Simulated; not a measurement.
# Y on Pt(110): change of the work function, part 2 of 5

Aim: the work function of Pt(110) at several coverages of Y (longbridge site), and the dipole that each adsorbate carries.

Plane-wave DFT, PBE, built-in PAW (the session's first sound run).

So far, work function, upper face (eV): step 2 (the clean slab) 5.32.

## Step 3: Adsorbate added, k-mesh 4×6×1, coverage 0.25 ML

System of this step: YPt20 (Y/Pt(110)). The cell holds 21 atoms: 20 Pt and 1 Y. Cell: a = 7.840 Å, b = 5.544 Å, c = 26.372 Å, α = 90.0°, β = 90.0°, γ = 90.0°. Vacuum lies along c.

The clean slab as it ended is repeated in the plane and the adsorbate is set on one face; the cell's size fixes the coverage, and the k-mesh shrinks with it to keep the sampling density about even. Adsorbate and upper layers relax, since the dipole depends on the height.

input.yaml

```yaml
crystal:
  lattice:
    - [7.84, 0.0, 0.0]
    - [0.0, 5.5437171646, 0.0]
    - [0.0, 0.0, 26.3719773559]
  atoms:
    - { symbol: Pt, position: [0.0, 0.0, 0.3412713381] }
    - { symbol: Pt, position: [0.25, 0.25, 0.393824443] }
    - { symbol: Pt, position: [0.0, 0.0, 0.4478150589] }
    - { symbol: Pt, position: [0.25, 0.25, 0.5057406552] }
    - { symbol: Pt, position: [0.0, 0.0, 0.5523164039] }
    - { symbol: Pt, position: [0.0, 0.5, 0.3412713381] }
    - { symbol: Pt, position: [0.25, 0.75, 0.393824443] }
    - { symbol: Pt, position: [0.0, 0.5, 0.4478150589] }
    - { symbol: Pt, position: [0.25, 0.75, 0.5057406552] }
    - { symbol: Pt, position: [0.0, 0.5, 0.5523164039] }
    - { symbol: Pt, position: [0.5, 0.0, 0.3412713381] }
    - { symbol: Pt, position: [0.75, 0.25, 0.393824443] }
    - { symbol: Pt, position: [0.5, 0.0, 0.4478150589] }
    - { symbol: Pt, position: [0.75, 0.25, 0.5057406552] }
    - { symbol: Pt, position: [0.5, 0.0, 0.5523164039] }
    - { symbol: Pt, position: [0.5, 0.5, 0.3412713381] }
    - { symbol: Pt, position: [0.75, 0.75, 0.393824443] }
    - { symbol: Pt, position: [0.5, 0.5, 0.4478150589] }
    - { symbol: Pt, position: [0.75, 0.75, 0.5057406552] }
    - { symbol: Pt, position: [0.5, 0.5, 0.5523164039] }
    - { symbol: "Y", position: [0.25, 0.0, 0.6587286619] }
kpoints:
  mp_grid: { grid: [4, 6, 1] }
hamiltonian:
  xc: pbe
scf:
  occupations: { method: fermi_dirac, width: 0.1 }
  convergence: { dr2_threshold: 1.0e-08 }
efield:
  axis: 3
  dipole_correction: true
  ramp_position: 0.97
  ramp_width: 0.06
relax:
  f_tol: 0.02
  max_steps: 60
  constraints: [{ sites: [0, 1, 5, 6, 10, 11, 15, 16] }]
output:
  bader: true
  dos: { projected: true, e_range: [-8, 4] }
  write_potential: true
  write_density: true
  volumetric_format: npy
  elf: true
```

On the command line:

```sh
$ dft run input.yaml --threads 8 --pin off --max-ram 12288MiB --backend cpu --events-out ev --progress --plain --runs-dir out
```

Numbers of over 12 decimals in the logs are rounded to 6 here.

The log of the run:

```text
[...]
Crystal: 21 atoms, lattice volume = 1146.198 Å³
Basis set: ecut = 420 eV, 22361 PW (Γ), exchange–correlation on 108×80×360 points (8 copies of the dense FFT grid, shifted against one another)
Bands: 223, of which v1, the nominal top of the filled ones, is band 186 counted from 1 (185 counted from 0)
Symmetry: 4 space group operations
[...]
k-points: 12 of 24
[...]
SCF iter   1: F=—  HF=-254298.816446 eV  |F-HF|=—  |Δ(HF+E_count)|=         —  Δρ=8.29e-3  dr2=7.05e0  ethr=1.77e-3  p=0.504 e·Å  D=7.95e-2 V/Å  ΔV_dip=-2.10 eV  dr2_dipole=4.04e-1  V_vac-E_F(+/−)=2.90/5.00 eV  ⟨swp⟩=7.8  Hψ=10873  notcnv=0  defer=80
[...]
SCF iter  13: F=-254298.670871 eV  HF=-254298.670871 eV  |F-HF|=6.11e-9  |Δ(HF+E_count)|=   1.63e-8  Δρ=3.55e-7  dr2=5.11e-9  ethr=2.70e-12  p=0.535 e·Å  D=8.45e-2 V/Å  ΔV_dip=-2.23 eV  dr2_dipole=2.73e-10  V_vac-E_F(+/−)=3.09/5.32 eV  ⟨swp⟩=20.1  Hψ=19222  notcnv=0
SCF 1 converged in 13 iterations: F = -254298.670871 eV  dr2 = 5.11e-9
[...]
relax step   1: F+E_penalty+E_count = -254298.67087068 eV  Δ(F+E_penalty+E_count) = +0.000e0 eV  max|allowed force component| = 3.179e0 eV/Å  Δτ_max = 0.0000 Å  (13 SCF iters, accepted)
[...]
SCF iter  12: F=-254299.544880 eV  HF=-254299.544880 eV  |F-HF|=9.58e-9  |Δ(HF+E_count)|=   1.17e-8  Δρ=2.68e-7  dr2=9.72e-10  ethr=2.70e-12  p=0.570 e·Å  D=9.01e-2 V/Å  ΔV_dip=-2.38 eV  dr2_dipole=3.02e-11  V_vac-E_F(+/−)=2.96/5.34 eV  ⟨swp⟩=19.0  Hψ=18447  notcnv=0
SCF 2 converged in 12 iterations: F = -254299.544880 eV  dr2 = 9.72e-10
[...]
relax step   2: F+E_penalty+E_count = -254299.54488006 eV  Δ(F+E_penalty+E_count) = -8.740e-1 eV  max|allowed force component| = 3.552e0 eV/Å  Δτ_max = 0.1949 Å  (12 SCF iters, accepted)
SCF iter   1: F=—  HF=-254300.414343 eV  |F-HF|=—  |Δ(HF+E_count)|=         —  Δρ=3.13e-3  dr2=2.24e-1  ethr=9.40e-4  p=0.570 e·Å  D=9.01e-2 V/Å  ΔV_dip=-2.38 eV  dr2_dipole=3.07e-3  V_vac-E_F(+/−)=2.98/5.35 eV  ⟨swp⟩=4.0  Hψ=5655  notcnv=0  defer=119
[...]
SCF iter  12: F=-254300.394508 eV  HF=-254300.394508 eV  |F-HF|=1.19e-8  |Δ(HF+E_count)|=   9.34e-9  Δρ=2.40e-7  dr2=1.64e-9  ethr=2.70e-12  p=0.612 e·Å  D=9.66e-2 V/Å  ΔV_dip=-2.55 eV  dr2_dipole=5.91e-11  V_vac-E_F(+/−)=2.81/5.36 eV  ⟨swp⟩=16.3  Hψ=18733  notcnv=0
SCF 3 converged in 12 iterations: F = -254300.394508 eV  dr2 = 1.64e-9
relax step   3: F+E_penalty+E_count = -254300.39450753 eV  Δ(F+E_penalty+E_count) = -8.496e-1 eV  max|allowed force component| = 3.583e0 eV/Å  Δτ_max = 0.1949 Å  (12 SCF iters, accepted)
[... from here on, the SCF cycles and remarks between the steps are left out ...]
relax step   4: F+E_penalty+E_count = -254301.17672775 eV  Δ(F+E_penalty+E_count) = -7.822e-1 eV  max|allowed force component| = 3.047e0 eV/Å  Δτ_max = 0.1921 Å  (11 SCF iters, accepted)
relax step   5: F+E_penalty+E_count = -254301.71850338 eV  Δ(F+E_penalty+E_count) = -5.418e-1 eV  max|allowed force component| = 1.652e0 eV/Å  Δτ_max = 0.1995 Å  (11 SCF iters, accepted)
relax step   6: F+E_penalty+E_count = -254301.98867419 eV  Δ(F+E_penalty+E_count) = -2.702e-1 eV  max|allowed force component| = 1.039e0 eV/Å  Δτ_max = 0.2000 Å  (12 SCF iters, accepted)
relax step   7: F+E_penalty+E_count = -254302.16548299 eV  Δ(F+E_penalty+E_count) = -1.768e-1 eV  max|allowed force component| = 4.030e-1 eV/Å  Δτ_max = 0.2000 Å  (12 SCF iters, accepted)
relax step   8: F+E_penalty+E_count = -254302.21127224 eV  Δ(F+E_penalty+E_count) = -4.579e-2 eV  max|allowed force component| = 4.900e-1 eV/Å  Δτ_max = 0.1883 Å  (12 SCF iters, accepted)
relax step   9: F+E_penalty+E_count = -254302.21412453 eV  Δ(F+E_penalty+E_count) = -2.852e-3 eV  max|allowed force component| = 2.201e-1 eV/Å  Δτ_max = 0.1434 Å  (12 SCF iters, accepted)
relax step  10: F+E_penalty+E_count = -254302.23157188 eV  Δ(F+E_penalty+E_count) = -1.745e-2 eV  max|allowed force component| = 5.444e-2 eV/Å  Δτ_max = 0.0379 Å  (10 SCF iters, accepted)
relax step  11: F+E_penalty+E_count = -254302.23226690 eV  Δ(F+E_penalty+E_count) = -6.950e-4 eV  max|allowed force component| = 2.561e-2 eV/Å  Δτ_max = 0.0332 Å  (10 SCF iters, accepted)
SCF iter   1: F=—  HF=-254302.232572 eV  |F-HF|=—  |Δ(HF+E_count)|=         —  Δρ=3.15e-4  dr2=2.06e-3  ethr=4.14e-6  p=0.565 e·Å  D=8.91e-2 V/Å  ΔV_dip=-2.35 eV  dr2_dipole=2.82e-4  V_vac-E_F(+/−)=3.05/5.40 eV  ⟨swp⟩=2.0  Hψ=4675  notcnv=0  defer=46
[...]
SCF iter   9: F=-254302.232515 eV  HF=-254302.232515 eV  |F-HF|=1.18e-8  |Δ(HF+E_count)|=   1.61e-8  Δρ=3.26e-7  dr2=2.33e-9  ethr=2.70e-12  p=0.562 e·Å  D=8.88e-2 V/Å  ΔV_dip=-2.34 eV  dr2_dipole=1.04e-11  V_vac-E_F(+/−)=3.06/5.40 eV  ⟨swp⟩=11.2  Hψ=16688  notcnv=0
SCF 12 converged in 9 iterations: F = -254302.232515 eV  dr2 = 2.33e-9
relax step  12: F+E_penalty+E_count = -254302.23251514 eV  Δ(F+E_penalty+E_count) = -2.482e-4 eV  max|allowed force component| = 7.294e-3 eV/Å  Δτ_max = 0.0060 Å  (9 SCF iters, accepted)
NSCF: frozen V_eff on 12 k-points
[...]
WARN: The output density's exchange-correlation potential varies sharply where the density is thin. Do not read a vacuum level from v_tot or v_xc, or from such a field of the output density. On a cell that repeats whose density bears no net charge and no dipole along the vacuum's axis use v_es (v_loc + v_h of the components); under efield.dipole_correction with no amplitude use v_es + v_field, which holds any externa [...]
SCF converged after 9 iterations
Free energy (F): -254302.232515 eV
[...]
Internal energy: -254301.086516 eV  (E = F + TS)
E sigma→0 (E₀):  -254301.659516 eV
Entropy (-TS):   -1.145999 eV (-54.571 meV/atom)
Fermi energy:    3.373483 eV
Dipole field:    D = 0.088772 V/Å  (p = 0.562309 e·Å, saw-weighted, corrected)
Work function:   Φ+ = 3.0607 eV   Φ− = 5.4018 eV
[...]
--- Forces (eV/Å), atoms counted from 1 ---
  atom   1  Pt    -0.04604093     0.00000000     0.51999585
  atom   2  Pt     0.00000000    -0.05521481    -0.56733036
  atom   3  Pt    -0.00048726     0.00000000     0.00054838
  atom   4  Pt     0.00000000     0.00077243    -0.00216495
  atom   5  Pt     0.00610057     0.00000000     0.00729356
  atom   6  Pt    -0.04065233     0.00000000     0.59831409
  atom   7  Pt     0.00000000     0.05521481    -0.56733036
  atom   8  Pt     0.00048900     0.00000000    -0.00104084
  atom   9  Pt     0.00000000    -0.00077243    -0.00216495
  atom  10  Pt     0.00097560     0.00000000    -0.00125361
  atom  11  Pt     0.04604093     0.00000000     0.51999585
  atom  12  Pt     0.00000000    -0.00521841    -0.55011314
  atom  13  Pt     0.00048726     0.00000000     0.00054838
  atom  14  Pt     0.00000000     0.00050715    -0.00256467
  atom  15  Pt    -0.00610057     0.00000000     0.00729356
  atom  16  Pt     0.04065233     0.00000000     0.59831409
  atom  17  Pt     0.00000000     0.00521841    -0.55011314
  atom  18  Pt    -0.00048900     0.00000000    -0.00104084
  atom  19  Pt     0.00000000    -0.00050715    -0.00256467
  atom  20  Pt    -0.00097560     0.00000000    -0.00125361
  atom  21  Y      0.00000000     0.00000000    -0.00337076
  max |Σ_I F_I| component: 2.13e-6 eV/Å
--- Band table (eV; the first three rows and the last of 12) ---
  k-point 0: bands = [... 182 lower, 3.4835, 3.5141, 3.5241, 3.5322, 3.5652, 3.5875, 3.6352, 3.6650, ... 33 higher]
  k-point 1: bands = [... 182 lower, 3.2272, 3.2379, 3.3798, 3.4369, 3.5283, 3.5700, 3.7116, 3.7368, ... 33 higher]
  k-point 2: bands = [... 182 lower, 3.0327, 3.0917, 3.1137, 3.2272, 3.2760, 3.3559, 3.5655, 3.6625, ... 33 higher]
  k-point 11: bands = [... 182 lower, 3.1614, 3.1921, 3.2234, 3.2525, 3.2610, 3.3047, 3.3478, 3.4196, ... 33 higher]
--- Relaxed structure (12 steps of the walk, 12 accepted, 0 SCFs on fresh bases) ---
  F+E_penalty+E_count = -254302.23251514 eV   max|allowed force component| = 7.294e-3 eV/Å
  atoms:
    - { symbol: Pt, position: [0.0, 0.0, 0.341271] }
    - { symbol: Pt, position: [0.25, 0.25, 0.393824] }
    - { symbol: Pt, position: [0.00407394, 0.0, 0.448702] }
    - { symbol: Pt, position: [0.25, 0.247563, 0.509378] }
    - { symbol: Pt, position: [-0.030302, 0.0, 0.556583] }
    - { symbol: Pt, position: [0.0, 0.5, 0.341271] }
    - { symbol: Pt, position: [0.25, 0.75, 0.393824] }
    - { symbol: Pt, position: [0.00657508, 0.5, 0.448666] }
    - { symbol: Pt, position: [0.25, 0.752437, 0.509378] }
    - { symbol: Pt, position: [-0.000533337, 0.5, 0.556993] }
    - { symbol: Pt, position: [0.5, 0.0, 0.341271] }
    - { symbol: Pt, position: [0.75, 0.25, 0.393824] }
    - { symbol: Pt, position: [0.495926, 0.0, 0.448702] }
    - { symbol: Pt, position: [0.75, 0.259679, 0.502351] }
    - { symbol: Pt, position: [0.530302, 0.0, 0.556583] }
    - { symbol: Pt, position: [0.5, 0.5, 0.341271] }
    - { symbol: Pt, position: [0.75, 0.75, 0.393824] }
    - { symbol: Pt, position: [0.493425, 0.5, 0.448666] }
    - { symbol: Pt, position: [0.75, 0.740321, 0.502351] }
    - { symbol: Pt, position: [0.500533, 0.5, 0.556993] }
    - { symbol: Y, position: [0.25, 0.0, 0.607805] }
--- Bader charges: 21 sites ---
  site symbol  charge [e]  shift [e]
     0     Pt     -0.0412     0.0000
     1     Pt      0.0221     0.0000
     2     Pt      0.0084     0.0000
     3     Pt     -0.1084     0.0000
     4     Pt     -0.4159     0.0000
     5     Pt     -0.0376     0.0000
     6     Pt      0.0220     0.0000
     7     Pt      0.0220     0.0000
     8     Pt     -0.1084     0.0000
     9     Pt     -0.2444     0.0000
    10     Pt     -0.0412     0.0000
    11     Pt      0.0235     0.0000
    12     Pt      0.0084     0.0000
    13     Pt     -0.0258     0.0001
    14     Pt     -0.4159     0.0000
    15     Pt     -0.0376     0.0000
    16     Pt      0.0235     0.0000
    17     Pt      0.0221     0.0000
    18     Pt     -0.0258     0.0001
    19     Pt     -0.2444     0.0000
    20      Y      1.5945     0.0000
  estimated error of the sums over rays = 5.6e-4 e
```

Elapsed: 14 min, on 8 threads of Arm Neoverse V1, shared host; peak memory 9.9 GiB.

Step by step:

```tsv
step	energy less that of the first step (eV)	largest force component (eV/Å)
1	0.0000	3.1790
2	-0.8740	3.5525
3	-1.7236	3.5829
4	-2.5059	3.0473
5	-3.0476	1.6522
6	-3.3178	1.0386
7	-3.4946	0.4030
8	-3.5404	0.4900
9	-3.5433	0.2201
10	-3.5607	0.0544
11	-3.5614	0.0256
12	-3.5616	0.0073
```

Forces are held to the 4 operations that the run works with; a distortion that breaks them can't arise in this run.

The atoms that moved most (Å):

```tsv
atom	dx	dy	dz	length
Y21	0.000	0.000	-1.343	1.343
Pt5	-0.238	0.000	0.113	0.263
Pt15	0.238	0.000	0.113	0.263
Pt10	-0.004	0.000	0.123	0.123
Pt20	0.004	0.000	0.123	0.123
Pt14	0.000	0.054	-0.089	0.104
Pt19	0.000	-0.054	-0.089	0.104
Pt4	0.000	-0.014	0.096	0.097
```

Final coordinates:

```
Pt Y
1.0
     7.84000    0.00000    0.00000
     0.00000    5.54372    0.00000
     0.00000    0.00000   26.37198
Pt Y
20 1
Direct
  0.00000 0.00000 0.34127
  0.25000 0.25000 0.39382
  0.00407 0.00000 0.44870
  0.25000 0.24756 0.50938
  0.96970 0.00000 0.55658
  0.00000 0.50000 0.34127
  0.25000 0.75000 0.39382
  0.00658 0.50000 0.44867
  0.25000 0.75244 0.50938
  0.99947 0.50000 0.55699
  0.50000 0.00000 0.34127
  0.75000 0.25000 0.39382
  0.49593 0.00000 0.44870
  0.75000 0.25968 0.50235
  0.53030 0.00000 0.55658
  0.50000 0.50000 0.34127
  0.75000 0.75000 0.39382
  0.49342 0.50000 0.44867
  0.75000 0.74032 0.50235
  0.50053 0.50000 0.55699
  0.25000 0.00000 0.60780
```

This step gave:

```
energy at zero smearing        : -254301.6595 eV
work function, upper face      : 3.061 eV
work function, lower face      : 5.402 eV
dipole along the normal        : 0.5623 e·Å
step between the vacuum levels : -2.341 eV
```

Running mean over 1.386 Å of the planar mean; the ramp of the sawtooth is left out. The electron's electrostatic potential energy less the Fermi level by z:

```tsv
z (Å)	electron's electrostatic potential energy less the Fermi level (eV)
3.5	5.40
4.0	5.40
4.5	5.40
5.0	5.40
5.5	5.40
6.0	5.38
6.5	5.32
7.0	5.09
7.5	4.10
8.0	0.334
8.5	-5.77
9.0	-10.2
9.5	-11.5
10.0	-11.8
10.5	-11.6
11.0	-11.3
11.5	-11.4
12.0	-11.2
12.5	-10.6
13.0	-11.0
13.5	-11.9
14.0	-12.4
14.5	-11.9
15.0	-9.42
15.5	-4.90
16.0	-1.06
16.5	0.759
17.0	1.95
17.5	2.70
18.0	2.94
18.5	3.02
19.0	3.05
19.5	3.06
20.0	3.06
20.5	3.06
21.0	3.06
21.5	3.06
22.0	3.06
22.5	3.06
23.0	3.06
```

The density of states has structure finer than the step of the table below, so its rows give means over 0.25 eV, whole bins alone (the curve runs from -8 to 1.98 eV). Peaks (eV: height): -4.240: 56.8, -4.150: 52.2, -4.090: 50.0, -2.920: 67.6, -2.830: 57.1, -2.530: 54.7, -0.300: 48.6.

Table of density of states by energy, zero at the Fermi level; means over each step:

```tsv
energy (eV)	density of states (states/eV a cell)
-7.75	1.74
-7.50	2.17
-7.25	3.15
-7.00	4.42
-6.75	7.10
-6.50	6.71
-6.25	15.5
-6.00	16.0
-5.75	20.9
-5.50	26.5
-5.25	25.7
-5.00	26.2
-4.75	22.6
-4.50	22.8
-4.25	36.5
-4.00	32.5
-3.75	33.4
-3.50	27.9
-3.25	33.7
-3.00	43.2
-2.75	36.6
-2.50	35.6
-2.25	24.2
-2.00	32.6
-1.75	35.4
-1.50	37.9
-1.25	31.4
-1.00	33.1
-0.75	33.0
-0.50	37.8
-0.25	44.8
0.00	37.1
0.25	22.3
0.50	8.54
0.75	8.35
1.00	7.34
1.25	8.71
1.50	10.3
1.75	11.8
```

Projected DOS per atom over height of the atomic layer and energy from the Fermi level. Layers: Pt4 Pt4 Pt4 Pt4 Pt4 Y from below.

Ten even steps from '_' (0.01 states/eV) to '@' (3.46 states/eV), each cell a mean:
```
__________@@
__________++
..________::
............
##++++====..
##==--==++..
++----==++..
**--====++::
**--==--++..
==------++..
**==++==++..
========++..
--========__
==**==++==__
..--::==--__
::==--==::__
::==++==::__
__::==--..__
__......____
______..____
____________
____________
```
Columns: height of the atomic layer (Å) from 9 to 16.0 (not evenly spaced); rows upwards: energy from the Fermi level (eV) from -7.96 to 1.95.

Valence density in the ca plane at fractional y = 0.000, with atoms of Pt and Y within 0.2 Å of it. It is the smooth field of the valence electrons, not physical close to the nuclei.

Values in units of 1e0 e/Å³, 11 rows by 16 columns, each cell a mean:
```
0.2 4.6 3.4 0.5 5.2 2.1 1.0 8.5 2.0 0.1 0.0 0.0 0.0 0.0 0.0 0.0
0.0 0.4 0.4 0.3 0.5 0.3 0.4 1.5 0.4 0.0 0.0 0.0 0.0 0.0 0.0 0.0
0.0 0.1 0.2 0.3 0.2 0.2 0.3 0.2 0.1 0.0 0.0 0.0 0.0 0.0 0.0 0.0
0.0 0.2 0.3 0.3 0.3 0.3 0.3 0.8 0.2 0.0 0.0 0.0 0.0 0.0 0.0 0.0
0.1 3.2 2.4 0.4 3.6 1.4 0.8 7.0 1.6 0.0 0.0 0.0 0.0 0.0 0.0 0.0
0.2 6.9 5.1 0.7 8.4 3.5 0.9 7.4 1.8 0.1 0.0 0.0 0.0 0.0 0.0 0.0
0.1 1.7 1.3 0.3 2.4 1.0 0.3 1.0 0.6 0.3 0.0 0.0 0.0 0.0 0.0 0.0
0.0 0.1 0.2 0.3 0.2 0.2 0.3 0.3 2.1 1.8 0.1 0.0 0.0 0.0 0.0 0.0
0.0 0.1 0.2 0.3 0.2 0.2 0.3 0.3 2.4 2.2 0.1 0.0 0.0 0.0 0.0 0.0
0.1 0.9 0.8 0.3 1.3 0.6 0.3 0.6 0.7 0.5 0.0 0.0 0.0 0.0 0.0 0.0
0.2 6.2 4.5 0.6 7.7 3.1 0.7 5.6 1.4 0.1 0.0 0.0 0.0 0.0 0.0 0.0
```
Columns run along c (16.0 Å, from fractional 0.28 to 0.89 of the cell), rows up along a (7.8 Å). Atoms in or near the plane, at fractional coordinates: Pt at (0.34, 0.00), Pt at (0.45, 0.00), Pt at (0.56, 0.97), Pt at (0.34, 0.50), Pt at (0.45, 0.50), Pt at (0.56, 0.53), Y at (0.61, 0.25).

Electrostatic potential energy in the ca plane at fractional y = 0.000, with atoms of Pt and Y within 0.2 Å of it. With pseudopotentials it is smooth inside the atoms' cores, unlike the true potential.

Values in eV, 11 rows by 16 columns, each cell a mean:
```
  4 -43 -32   0 -49 -22  -9 -65 -19   7   7   7   7   7   7   7
  7   0   1   4  -1   3   2 -16   1   8   8   7   7   7   7   7
  8   7   5   3   6   5   4   6   8   8   8   8   7   7   7   7
  7   4   4   4   3   4   3  -6   4   8   8   7   7   7   7   7
  5 -33 -24   1 -37 -14  -6 -59 -15   8   8   7   7   7   7   7
  3 -56 -44  -4 -64 -34  -7 -61 -17   6   6   7   7   7   7   7
  6 -18 -12   3 -26  -9   4  -9  -6  -3   4   6   7   7   7   7
  8   6   5   4   5   5   4   2 -37 -33   1   5   6   7   7   7
  8   7   5   3   6   5   3   1 -43 -38   0   5   6   7   7   7
  6  -9  -5   4 -14  -3   5  -2 -11  -8   3   6   7   7   7   7
  3 -52 -41  -3 -61 -31  -4 -52 -13   5   6   6   7   7   7   7
```
Columns run along c (16.0 Å, from fractional 0.28 to 0.89 of the cell; values clipped at the 3rd and 97th percentile), rows up along a (7.8 Å). Atoms in or near the plane, at fractional coordinates: Pt at (0.34, 0.00), Pt at (0.45, 0.00), Pt at (0.56, 0.97), Pt at (0.34, 0.50), Pt at (0.45, 0.50), Pt at (0.56, 0.53), Y at (0.61, 0.25).

ELF in the ca plane at fractional y = 0.000, with atoms of Pt and Y within 0.2 Å of it. It is the smooth field of the valence electrons, not physical close to the nuclei.

Ten even steps from '0' (0.00) to '9' (0.83), each cell a mean:
```
12467875323688642357887444432100000000000000
12346653222466432246776433321000000000000000
11233433222333322224554322110000000000000000
01112222232222222222232221100000000000000000
00011222332211223322222110000000000000000000
00011222332211223322222110000000000000000000
01122222232222222222332221100000000000000000
11233433222333322224554322110000000000000000
12346753222466432246776433321000000000000000
12467875323688642357887444432100000000000000
12467875324788753347876554321100000000000000
12357764323677632234665432111000000000000000
12235543222355422223444333210000000000000000
01122332222233222223323789730000000000000000
00111222332221223333217989951000000000000000
00011122332211123333218968961000000000000000
00111222332221223333217989951000000000000000
01123332222233222223323789730000000000000000
12235543222355422223444333210000000000000000
12367764323677632234665432111000000000000000
12467875324788753347876554321100000000000000
```
Columns run along c (16.0 Å, from fractional 0.28 to 0.89 of the cell), rows up along a (7.8 Å). Atoms in or near the plane, at fractional coordinates: Pt at (0.34, 0.00), Pt at (0.45, 0.00), Pt at (0.56, 0.97), Pt at (0.34, 0.50), Pt at (0.45, 0.50), Pt at (0.56, 0.53), Y at (0.61, 0.25).

The relaxation took 12 steps and lowered the energy by 3.6 eV; the largest force on the free atoms ends at 0.0073 eV/Å.

By hand: a sheet of dipoles makes a step −p/(ε₀A) in the electron's potential. With e/ε₀ = 180.95 V·Å, p = 0.5623 e·Å and A = 43.46 Å², that is −180.95 × (0.5623) / 43.46 = -2.341 eV, and the two vacuum levels of the run differ by -2.341 eV.

The covered face has 3.06 eV, -2.26 eV against the clean one; the bare back face has moved by +0.11 eV, a measure of how thin the slab is.

(Part 2 of 5 ends here.)

[Logs are printed without paths, hosts, clocks, repeated set-up lines and the standing remarks that a program may print on its own settings, such as how far it seeks lower states.]

[Hosts, paths, dates, database ids (printed as entryN), source tags and the programs' standing remarks are cut or masked in the printed files.]

[Maps of the electrostatic potential energy from the program leave out the sawtooth potential of an applied field or a dipole correction, so their vacuum need not be flat; planar profiles and work functions include it.]

[The density of states shown here was stored with 400 of the rows of the run's finer table, so its peaks can read low, often by over a quarter, or be missed, and its means over a window can be off by a tenth or more.]
